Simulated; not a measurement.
# Simulated STM of Cr(100)-p(2x2)-Bi surface alloy, part 2 of 4

Aim: Tersoff-Hamann images and vacuum spectra of Cr(100)-p(2x2)-Bi surface alloy.

Plane-wave DFT, PBE, built-in PAW (the session's first sound run).

So far, work function, upper face (eV): step 2 (relaxation) 3.77.

### Step 3. Images and spectra

This step: plane-wave DFT, PBE, built-in PAW; Tersoff-Hamann images.

In the Tersoff-Hamann model the current follows the density of the states between the Fermi level and the bias, at the tip's place. That density is a faint tail, so the mesh is dense, empty bands are added and converged tightly, and narrow windows give the spectrum.

input.yaml reads:

```yaml
crystal:
  lattice:
    - [5.76, 0.0, 0.0]
    - [0.0, 5.76, 0.0]
    - [0.0, 0.0, 23.204]
  atoms:
    - { symbol: Cr, position: [0.0, 0.0, 0.3663161524], spin: 2.0 }
    - { symbol: Cr, position: [0.0, 0.5, 0.3663161524], spin: 2.0 }
    - { symbol: Cr, position: [0.5, 0.0, 0.3663161524], spin: 2.0 }
    - { symbol: Cr, position: [0.5, 0.5, 0.3663161524], spin: 2.0 }
    - { symbol: Cr, position: [0.25, 0.25, 0.4283744182], spin: -2.0 }
    - { symbol: Cr, position: [0.25, 0.75, 0.4283744182], spin: -2.0 }
    - { symbol: Cr, position: [0.75, 0.25, 0.4283744182], spin: -2.0 }
    - { symbol: Cr, position: [0.75, 0.75, 0.4283744182], spin: -2.0 }
    - { symbol: Cr, position: [0.0, 0.0, 0.4906432641], spin: 2.0 }
    - { symbol: Cr, position: [0.0, 0.5, 0.4901526014], spin: 2.0 }
    - { symbol: Cr, position: [0.5, 0.0, 0.4901526014], spin: 2.0 }
    - { symbol: Cr, position: [0.5, 0.5, 0.491682958], spin: 2.0 }
    - { symbol: Cr, position: [0.2503234832, 0.2503234832, 0.5536121956], spin: -2.0 }
    - { symbol: Cr, position: [0.2503234832, 0.7496765168, 0.5536121956], spin: -2.0 }
    - { symbol: Cr, position: [0.7496765168, 0.2503234832, 0.5536121956], spin: -2.0 }
    - { symbol: Cr, position: [0.7496765168, 0.7496765168, 0.5536121956], spin: -2.0 }
    - { symbol: Cr, position: [0.0, 0.0, 0.6118325454], spin: 2.0 }
    - { symbol: Cr, position: [0.0, 0.5, 0.6113978065], spin: 2.0 }
    - { symbol: Cr, position: [0.5, 0.0, 0.6113978065], spin: 2.0 }
    - { symbol: Bi, position: [0.5, 0.5, 0.6471102766] }
magnetization:
  spin_polarized: true
kpoints:
  mp_grid: { grid: [10, 10, 1] }
hamiltonian:
  xc: pbe
scf:
  occupations: { method: fermi_dirac, width: 0.05 }
  convergence: { dr2_threshold: 1.0e-09 }
  n_extra_bands: 38
efield:
  axis: 3
  dipole_correction: true
  ramp_position: 0.97
  ramp_width: 0.06
output:
  band_densities:
    - { e_range: [-0.3, 0] }
    - { e_range: [-1.0, 0] }
    - { e_range: [-2.0, 0] }
    - { e_range: [0, 0.3] }
    - { e_range: [0, 1.0] }
    - { e_range: [0, 2.0] }
    - { e_range: [-2.0, -1.8] }
    - { e_range: [-1.8, -1.6] }
    - { e_range: [-1.6, -1.4] }
    - { e_range: [-1.4, -1.2] }
    - { e_range: [-1.2, -1.0] }
    - { e_range: [-1.0, -0.8] }
    - { e_range: [-0.8, -0.6] }
    - { e_range: [-0.6, -0.4] }
    - { e_range: [-0.4, -0.2] }
    - { e_range: [-0.2, 0.0] }
    - { e_range: [0.0, 0.2] }
    - { e_range: [0.2, 0.4] }
    - { e_range: [0.4, 0.6] }
    - { e_range: [0.6, 0.8] }
    - { e_range: [0.8, 1.0] }
    - { e_range: [1.0, 1.2] }
    - { e_range: [1.2, 1.4] }
    - { e_range: [1.4, 1.6] }
    - { e_range: [1.6, 1.8] }
    - { e_range: [1.8, 2.0] }
  band_residual_tolerance: 0.0001
  dos: { projected: true, e_range: [-5, 4] }
  write_potential: true
  write_density: true
  volumetric_format: npy
```

Command:

```bash
$ dft run input.yaml --threads 4 --pin off --max-ram 12288MiB --backend cpu --events-out ev --progress --plain --runs-dir out
```

Numbers of over 12 decimals in the logs are rounded to 6 here.

The log of the run:

```text
Warning: the band count 179 (scf.n_extra_bands) hosts the net moment |M| = 6.0000 μB (N_el = 281) but caps the reachable moment at 2·n_bands − N_el = 77.0000 μB, below the 192 bands that the automatic rule leaves for it — a moment growing past the seed, or the majority channel's smearing tail, pins there with fewer empty majority states than that count leaves; raise or omit scf.n_extra_bands unless the cap is intended
[...]
Crystal: 20 atoms, lattice volume = 769.853 Å³
Basis set: ecut = 420 eV, 15129 PW (Γ)
Bands: 179, of which v1, the nominal top of the filled ones, is band 141 counted from 1 (140 counted from 0)
Symmetry: 8 space group operations
k-points: 21 of 100
[...]
Starting moments: Σ|m| = 38 μB on 19 of 20 sites
[...]
SCF iter   1: F=—  HF=-76602.724092 eV  |F-HF|=—  |Δ(HF+E_count)|=         —  Δρ=7.06e-2 (↑6.59e-2 ↓7.06e-2)  dr2=1.38e2  dr2_m=9.73e0  M=8.238 μB ∫|m|=21.514 μB  β_m=0.80  ethr=3.10e-3  p=-0.000 e·Å  D=-1.29e-6 V/Å  ΔV_dip=0.00 eV  dr2_dipole=1.55e-1  V_vac-E_F(+/−)=6.19/6.19 eV  ⟨swp⟩=9.7  Hψ=37106  notcnv=0
[...]
SCF iter  17: F=-76562.589279 eV  HF=-76562.589279 eV  |F-HF|=2.62e-10  |Δ(HF+E_count)|=  3.64e-10  Δρ=9.11e-8 (↑8.16e-8 ↓9.11e-8)  dr2=2.80e-10  dr2_m=1.06e-11  M=12.317 μB ∫|m|=39.606 μB  ethr=1.00e-12  p=-0.008 e·Å  D=-1.79e-3 V/Å  ΔV_dip=0.04 eV  dr2_dipole=2.68e-12  V_vac-E_F(+/−)=3.76/3.72 eV  ⟨swp⟩=16.0  Hψ=29913  notcnv=0
SCF 1 converged in 17 iterations: F = -76562.589279 eV  dr2 = 2.80e-10
[...]
NSCF: frozen V_eff on 21 k-points
efield: sawtooth ramp at fractional position 0.9700 (kept from the solve that this one continues, or follows in the run), width 0.0600; the density the first Hamiltonian is built on has a dipole p = -0.008 e·Å; the dipole correction subtracts the counter field D = -1.79e-3 V/Å, which shifts the + side's vacuum level by +0.04 eV against the − side's; the planar-averaged density in the ramp window peaks in size at 9.2e-6 e/Å³
SCF converged after 17 iterations
Magnetization: 12.3172 μB (146.6586 up, 134.3414 down)
Absolute magnetization: 39.6063 μB (∫|ρ↑−ρ↓|, with the PAW one-centre terms)
[...]
Per-site moments (μB) at R_I (Å): [(2.590276, 1.028838), (2.604037, 1.028838), (2.604037, 1.028838), (2.619910, 1.028838), (-1.584546, 1.027293), (-1.584546, 1.027293), (-1.584546, 1.027293), (-1.584546, 1.027293), (1.247224, 1.030003), (1.349460, 1.027293), (1.349460, 1.027293), (1.328239, 1.027238), (-1.507911, 1.005782), (-1.507911, 1.005782), (-1.507911, 1.005782), (-1.507911, 1.005782), (2.469932, 1.008981), (2.248162, 1.005782), (2.248162, 1.005782), (-0.010451, 1.226682)]
Free energy (F): -76562.589279 eV
[...]
Internal energy: -76562.488543 eV  (E = F + TS)
E sigma→0 (E₀):  -76562.538911 eV
Entropy (-TS):   -0.100736 eV (-5.037 meV/atom)
Fermi energy:    3.632546 eV
Dipole field:    D = -0.001796 V/Å  (p = -0.007639 e·Å, saw-weighted, corrected)
Work function:   Φ+ = 3.7581 eV   Φ− = 3.7165 eV
[...]
--- Band table (eV; the first three rows and the last of 42) ---
  k-point 0 ↑: bands = [... 137 lower, 2.8906, 3.1612, 3.3186, 3.3186, 3.5281, 3.5858, 3.5858, 3.6271, ... 34 higher]
  k-point 1 ↑: bands = [... 137 lower, 2.9592, 3.1792, 3.2307, 3.3220, 3.5173, 3.5470, 3.5718, 3.6076, ... 34 higher]
  k-point 2 ↑: bands = [... 137 lower, 3.0347, 3.0482, 3.1826, 3.2800, 3.3180, 3.4141, 3.4858, 3.6106, ... 34 higher]
  k-point 20 ↓: bands = [... 137 lower, 4.5480, 4.5480, 4.6028, 4.6285, 4.6292, 4.6292, 4.7466, 4.7477, ... 34 higher]
--- Band densities, each state counted as filled ---
  window                                       electrons  max residual (eV)  cut levels
  e_range: [-0.3, 0]                 2.330000 + 1.620000             2.1e-6           0
  e_range: [-1, 0]                  13.100000 + 8.690000             2.1e-6           0
  e_range: [-2, 0]                 32.320000 + 24.500000             2.1e-6           0
  e_range: [0, 0.3]                  2.940000 + 0.860000             1.1e-5           0
  e_range: [0, 1]                   10.550000 + 9.620000             5.0e-5           1
  e_range: [0, 2]                  30.800000 + 35.830000             5.1e-6           0
  e_range: [-2, -1.8]                4.280000 + 2.980000             1.8e-6           0
  e_range: [-1.8, -1.6]              4.020000 + 2.990000             1.8e-6           0
  e_range: [-1.6, -1.4]              3.440000 + 2.990000             1.7e-6           0
  e_range: [-1.4, -1.2]              3.680000 + 3.600000             1.5e-6           0
  e_range: [-1.2, -1]                3.800000 + 3.250000             2.0e-6           0
  e_range: [-1, -0.8]                4.150000 + 3.050000             2.1e-6           0
  e_range: [-0.8, -0.6]              2.890000 + 1.980000             1.8e-6           0
  e_range: [-0.6, -0.4]              2.210000 + 1.750000             2.1e-6           0
  e_range: [-0.4, -0.2]              2.180000 + 0.980000             1.8e-6           0
  e_range: [-0.2, 0]                 1.670000 + 0.930000             2.1e-6           0
  e_range: [0, 0.2]                  1.420000 + 0.580000             7.0e-6           0
  e_range: [0.2, 0.4]                2.860000 + 0.620000             1.1e-5           0
  e_range: [0.4, 0.6]                2.120000 + 1.400000             5.0e-5           0
  e_range: [0.6, 0.8]                1.930000 + 2.700000             4.9e-5           0
  e_range: [0.8, 1]                  2.220000 + 4.320000             4.2e-5           1
  e_range: [1, 1.2]                  5.600000 + 7.340000             3.4e-5           1
  e_range: [1.2, 1.4]                4.410000 + 6.500000             4.7e-6           0
  e_range: [1.4, 1.6]                4.420000 + 4.530000             4.5e-6           0
  e_range: [1.6, 1.8]                2.700000 + 3.810000             5.0e-6           0
  e_range: [1.8, 2]                  3.120000 + 4.030000             5.1e-6           0
```

Wall time 8.4 min (4 threads of Intel Xeon Platinum 8375C at 2.90GHz (Ice Lake), shared host); peak memory 6.8 GiB; 33 min of CPU time.

Numbers from this step:

| Item | Value |
| --- | --- |
| energy at zero smearing | -76562.5389 eV |
| total moment | 12.32 μB |
| work function, upper face | 3.758 eV |
| work function, lower face | 3.716 eV |
| dipole along the normal | -0.007639 e·Å |
| decay constant at -0.3 V | 1.054 Å⁻¹ |
| decay constant at -1 V | 1.101 Å⁻¹ |
| decay constant at -2 V | 1.133 Å⁻¹ |
| decay constant at +0.3 V | 1.112 Å⁻¹ |
| decay constant at +1 V | 0.9891 Å⁻¹ |
| decay constant at +2 V | 0.8348 Å⁻¹ |
| step between the vacuum levels | 0.04167 eV |

Tip height over the top atom over a1 and a2. Constant current at the density 2.432e-04 e/Å^3, sample bias +0.3 V.

Values in Å, 12 rows by 16 columns, each cell a mean:
```
2.54 2.52 2.46 2.37 2.25 2.17 2.14 2.13 2.13 2.13 2.14 2.18 2.28 2.38 2.47 2.52
2.45 2.43 2.37 2.29 2.20 2.17 2.19 2.23 2.24 2.22 2.19 2.17 2.22 2.30 2.38 2.43
2.32 2.30 2.25 2.20 2.21 2.30 2.41 2.49 2.52 2.48 2.39 2.28 2.20 2.21 2.26 2.31
2.18 2.17 2.16 2.21 2.39 2.57 2.71 2.80 2.83 2.79 2.69 2.54 2.33 2.20 2.16 2.17
2.13 2.13 2.17 2.30 2.55 2.74 2.88 2.96 2.99 2.95 2.86 2.72 2.48 2.27 2.16 2.13
2.13 2.13 2.19 2.36 2.63 2.82 2.96 3.04 3.06 3.03 2.94 2.79 2.55 2.33 2.18 2.13
2.13 2.13 2.18 2.33 2.59 2.79 2.92 3.00 3.03 2.99 2.90 2.76 2.52 2.30 2.17 2.13
2.16 2.15 2.16 2.24 2.46 2.64 2.79 2.87 2.90 2.86 2.77 2.62 2.39 2.22 2.15 2.15
2.25 2.23 2.20 2.19 2.28 2.42 2.55 2.64 2.67 2.63 2.53 2.40 2.24 2.19 2.20 2.24
2.41 2.38 2.32 2.25 2.19 2.20 2.25 2.31 2.33 2.30 2.24 2.19 2.20 2.26 2.34 2.39
2.51 2.49 2.43 2.34 2.23 2.16 2.14 2.15 2.16 2.15 2.14 2.17 2.26 2.36 2.44 2.50
2.57 2.54 2.48 2.39 2.27 2.18 2.14 2.13 2.13 2.13 2.14 2.19 2.30 2.41 2.49 2.55
```
Columns: a1 from 0 to 0.95; rows upwards: a2 from 0 to 0.95.

Tip height over the top atom over a1 and a2. Constant current at the density 9.302e-06 e/Å^3, sample bias +0.3 V.

Values in Å, 12 rows by 16 columns, each cell a mean:
```
3.94 3.92 3.89 3.85 3.80 3.77 3.75 3.75 3.75 3.75 3.75 3.77 3.81 3.86 3.90 3.93
3.89 3.88 3.86 3.84 3.84 3.85 3.87 3.89 3.90 3.89 3.87 3.85 3.84 3.85 3.87 3.88
3.82 3.82 3.83 3.86 3.91 3.97 4.03 4.07 4.08 4.06 4.02 3.96 3.89 3.85 3.83 3.82
3.75 3.77 3.82 3.91 4.03 4.12 4.20 4.24 4.26 4.24 4.19 4.11 3.99 3.89 3.81 3.76
3.71 3.75 3.84 3.96 4.11 4.21 4.29 4.34 4.36 4.34 4.28 4.20 4.07 3.94 3.82 3.74
3.70 3.75 3.85 3.99 4.14 4.26 4.34 4.39 4.40 4.38 4.33 4.24 4.10 3.96 3.83 3.73
3.70 3.75 3.84 3.97 4.13 4.24 4.32 4.37 4.38 4.36 4.31 4.22 4.09 3.95 3.82 3.73
3.73 3.76 3.83 3.93 4.06 4.16 4.24 4.29 4.30 4.28 4.23 4.15 4.02 3.91 3.81 3.75
3.79 3.80 3.82 3.87 3.96 4.04 4.11 4.15 4.17 4.15 4.10 4.03 3.94 3.86 3.82 3.79
3.87 3.86 3.85 3.85 3.86 3.89 3.93 3.96 3.97 3.95 3.92 3.88 3.85 3.85 3.85 3.86
3.92 3.91 3.88 3.85 3.81 3.79 3.79 3.79 3.80 3.79 3.79 3.79 3.82 3.85 3.89 3.91
3.95 3.94 3.90 3.86 3.80 3.75 3.72 3.71 3.70 3.71 3.73 3.76 3.81 3.86 3.91 3.94
```
Columns: a1 from 0 to 0.95; rows upwards: a2 from 0 to 0.95.

Tip height over the top atom over a1 and a2. Constant current at the density 5.145e-05 e/Å^3, sample bias +1 V.

Ten even steps from '0' (3.87 Å) to '9' (4.19 Å):
```
00000112333332110000
00000122333332210000
00001123344433211000
00011234455544321100
11112344566654432111
11223455677765543221
22234456788876544322
33334567899987654333
33345678999998765433
33345678999998765433
33345678999998765433
33334567899987654333
22234456788876544322
11223455677765543221
11112344566654432111
00011234455544321100
00001123344433211000
00000122333332210000
00000112333332110000
00000112333332110000
```
Columns: a1 from 0 to 0.95; rows upwards: a2 from 0 to 0.95.

Tip height over the top atom over a1 and a2. Constant current at the density 2.664e-03 e/Å^3, sample bias +2 V.

Ten even steps from '_' (2.34 Å) to '@' (2.87 Å):
```
______________....::::::....____________
______________....::::::....____________
______________..::::::::::..____________
____________....::------::....__________
____________..::--======--::..__________
________....::==++******++==::....______
..........::==++**######**++==::........
......::::--++**##%%%%%%##**++--::::....
::::::::--==**##%%@@@@@@%%##**==--::::::
::::::::--==**##%%@@@@@@%%##**==--::::::
::::::::--==**##%%@@@@@@%%##**==--::::::
......::::--++**##%%%%%%##**++--::::....
..........::==++**######**++==::........
________....::==++******++==::....______
____________..::--======--::..__________
____________....::------::....__________
______________..::::::::::..____________
______________....::::::....____________
______________....::::::....____________
______________....::::::....____________
```
Columns: a1 from 0 to 0.95; rows upwards: a2 from 0 to 0.95.

Density over a1 and a2. Constant height 4 Å over the top atom, sample bias +2 V, tip polarisation 0.4 along the up spin.

Ten even steps from '_' (1.54 × 1e-4 e/Å³) to '@' (3.57 × 1e-4 e/Å³):
```
__________......::::::::::......________
__________....::::::--::::::....________
________....::::----------::::....______
______....::::--==========--::::....____
........::::--====++++++====--::::......
......::::--==++**********++==--::::....
....::::--==++**####%%####**++==--::::..
::::::--====**##%%%%@@%%%%##**====--::::
::::::--==++**##%%@@@@@@%%##**++==--::::
::::----==++**%%@@@@@@@@@@%%**++==----::
::::::--==++**##%%@@@@@@%%##**++==--::::
::::::--====**##%%%%@@%%%%##**====--::::
....::::--==++**####%%####**++==--::::..
......::::--==++**********++==--::::....
........::::--====++++++====--::::......
______....::::--==========--::::....____
________....::::----------::::....______
__________....::::::--::::::....________
__________......::::::::::......________
__________......::::::::::......________
```
Columns: a1 from 0 to 0.95; rows upwards: a2 from 0 to 0.95.

Local density of states 4 A over the top atom against energy, zero at the Fermi level; values in e/(Å³ eV):

| energy (eV) | mean over the cell | over Bi (atom 20) | over Cr (atom 17) |
| --- | --- | --- | --- |
| -1.90 | 6.4e-6 | 1.9e-5 | 2.1e-6 |
| -1.70 | 6.3e-6 | 1.5e-5 | 2.6e-6 |
| -1.50 | 6.8e-6 | 1.4e-5 | 4.4e-6 |
| -1.30 | 5.4e-6 | 9.3e-6 | 4.7e-6 |
| -1.10 | 4.0e-6 | 8.1e-6 | 2.7e-6 |
| -0.90 | 7.9e-6 | 1.5e-5 | 4.1e-6 |
| -0.70 | 1.1e-5 | 2.3e-5 | 5.3e-6 |
| -0.50 | 2.4e-5 | 5.8e-5 | 1.2e-5 |
| -0.30 | 3.4e-5 | 2.1e-5 | 3.4e-5 |
| -0.10 | 2.4e-5 | 3.3e-5 | 2.9e-5 |
| 0.10 | 2.1e-5 | 4.9e-5 | 2.2e-5 |
| 0.30 | 3.3e-5 | 9.5e-5 | 2.6e-5 |
| 0.50 | 3.5e-5 | 6.5e-5 | 3.2e-5 |
| 0.70 | 8.2e-5 | 8.6e-5 | 4.9e-5 |
| 0.90 | 8.6e-5 | 9.2e-5 | 7.1e-5 |
| 1.10 | 1.7e-4 | 1.5e-4 | 2.0e-4 |
| 1.30 | 1.1e-4 | 1.3e-4 | 1.1e-4 |
| 1.50 | 6.3e-5 | 1.1e-4 | 4.4e-5 |
| 1.70 | 2.6e-4 | 4.3e-4 | 1.6e-4 |

Table of spin polarisation of the vacuum states at 4 A by energy, zero at the Fermi level:

| energy (eV) | mean over the cell | over Bi (atom 20) | over Cr (atom 17) |
| --- | --- | --- | --- |
| -1.90 | -0.111 | -0.244 | 0.603 |
| -1.70 | -0.202 | -0.251 | 0.124 |
| -1.50 | 0.385 | 0.320 | 0.645 |
| -1.30 | -0.0958 | -0.263 | 0.375 |
| -1.10 | 0.0758 | -0.124 | 0.549 |
| -0.90 | -0.0757 | -0.349 | 0.0115 |
| -0.70 | 0.159 | 0.0346 | 0.0748 |
| -0.50 | -0.0212 | -0.529 | 0.252 |
| -0.30 | 0.594 | -0.0818 | 0.656 |
| -0.10 | 0.402 | 0.428 | 0.624 |
| 0.10 | 0.799 | 0.847 | 0.906 |
| 0.30 | 0.726 | 0.869 | 0.703 |
| 0.50 | 0.0916 | 0.691 | -0.155 |
| 0.70 | -0.427 | -0.271 | -0.413 |
| 0.90 | -0.645 | -0.524 | -0.774 |
| 1.10 | -0.867 | -0.765 | -0.929 |
| 1.30 | -0.727 | -0.528 | -0.900 |
| 1.50 | -0.368 | -0.303 | -0.371 |
| 1.70 | 0.530 | 0.400 | 0.794 |

States from 0 to 0.3 eV. Planar mean of the window's density against height over the top atom:

| height over the top atom (Å) | planar mean of the window's density (e/Å³) |
| --- | --- |
| 1.50 | 0.00178 |
| 1.75 | 0.00112 |
| 2.00 | 6.8e-4 |
| 2.25 | 4.1e-4 |
| 2.50 | 2.4e-4 |
| 2.75 | 1.4e-4 |
| 3.00 | 8.4e-5 |
| 3.25 | 4.9e-5 |
| 3.50 | 2.8e-5 |
| 3.75 | 1.6e-5 |
| 4.00 | 9.3e-6 |
| 4.25 | 5.3e-6 |
| 4.50 | 3.0e-6 |
| 4.75 | 1.7e-6 |
| 5.00 | 9.8e-7 |
| 5.25 | 5.6e-7 |
| 5.50 | 3.2e-7 |
| 5.75 | 1.8e-7 |
| 6.00 | 1.0e-7 |
| 6.25 | 5.9e-8 |
| 6.50 | 3.4e-8 |
| 6.75 | 1.9e-8 |

Projected DOS per atom over height of the atomic layer and energy from the Fermi level. Layers: Cr4 Cr4 Cr4 Cr4 Cr3 Bi from below.

Ten even steps from '_' (0.14 states/eV) to '@' (3.32 states/eV), each cell a mean:
```
==++++++++__
**##%%##++__
##%%@@@@@@__
--::----++..
--......::__
::......::__
::__....::..
--..::::::..
**------==__
##======**__
======++++..
++++++++++..
++++++++++..
--========..
--++----::::
--==--==----
::--==--::::
..--==--..--
__..::..__..
__________..
____________
____________
```
Columns: height of the atomic layer (Å) from 8.5 to 15.0 (not evenly spaced); rows upwards: energy from the Fermi level (eV) from -4.97 to 1.82.

Site moment by atom:

| atom | site moment (μB) |
| --- | --- |
| Cr1 | 2.59 |
| Cr2 | 2.60 |
| Cr3 | 2.60 |
| Cr4 | 2.62 |
| Cr5 | -1.58 |
| Cr6 | -1.58 |
| Cr7 | -1.58 |
| Cr8 | -1.58 |
| Cr9 | 1.25 |
| Cr10 | 1.35 |
| Cr11 | 1.35 |
| Cr12 | 1.33 |
| Cr13 | -1.51 |
| Cr14 | -1.51 |
| Cr15 | -1.51 |
| Cr16 | -1.51 |
| Cr17 | 2.47 |
| Cr18 | 2.25 |
| Cr19 | 2.25 |
| Bi20 | -0.01 |

(Continued in part 3 of 4.)

[Logs are printed without paths, hosts, clocks, repeated set-up lines and the standing remarks that a program may print on its own settings, such as how far it seeks lower states.]

[Hosts, paths, dates, database ids (printed as entryN), source tags and the programs' standing remarks are cut or masked in the printed files.]
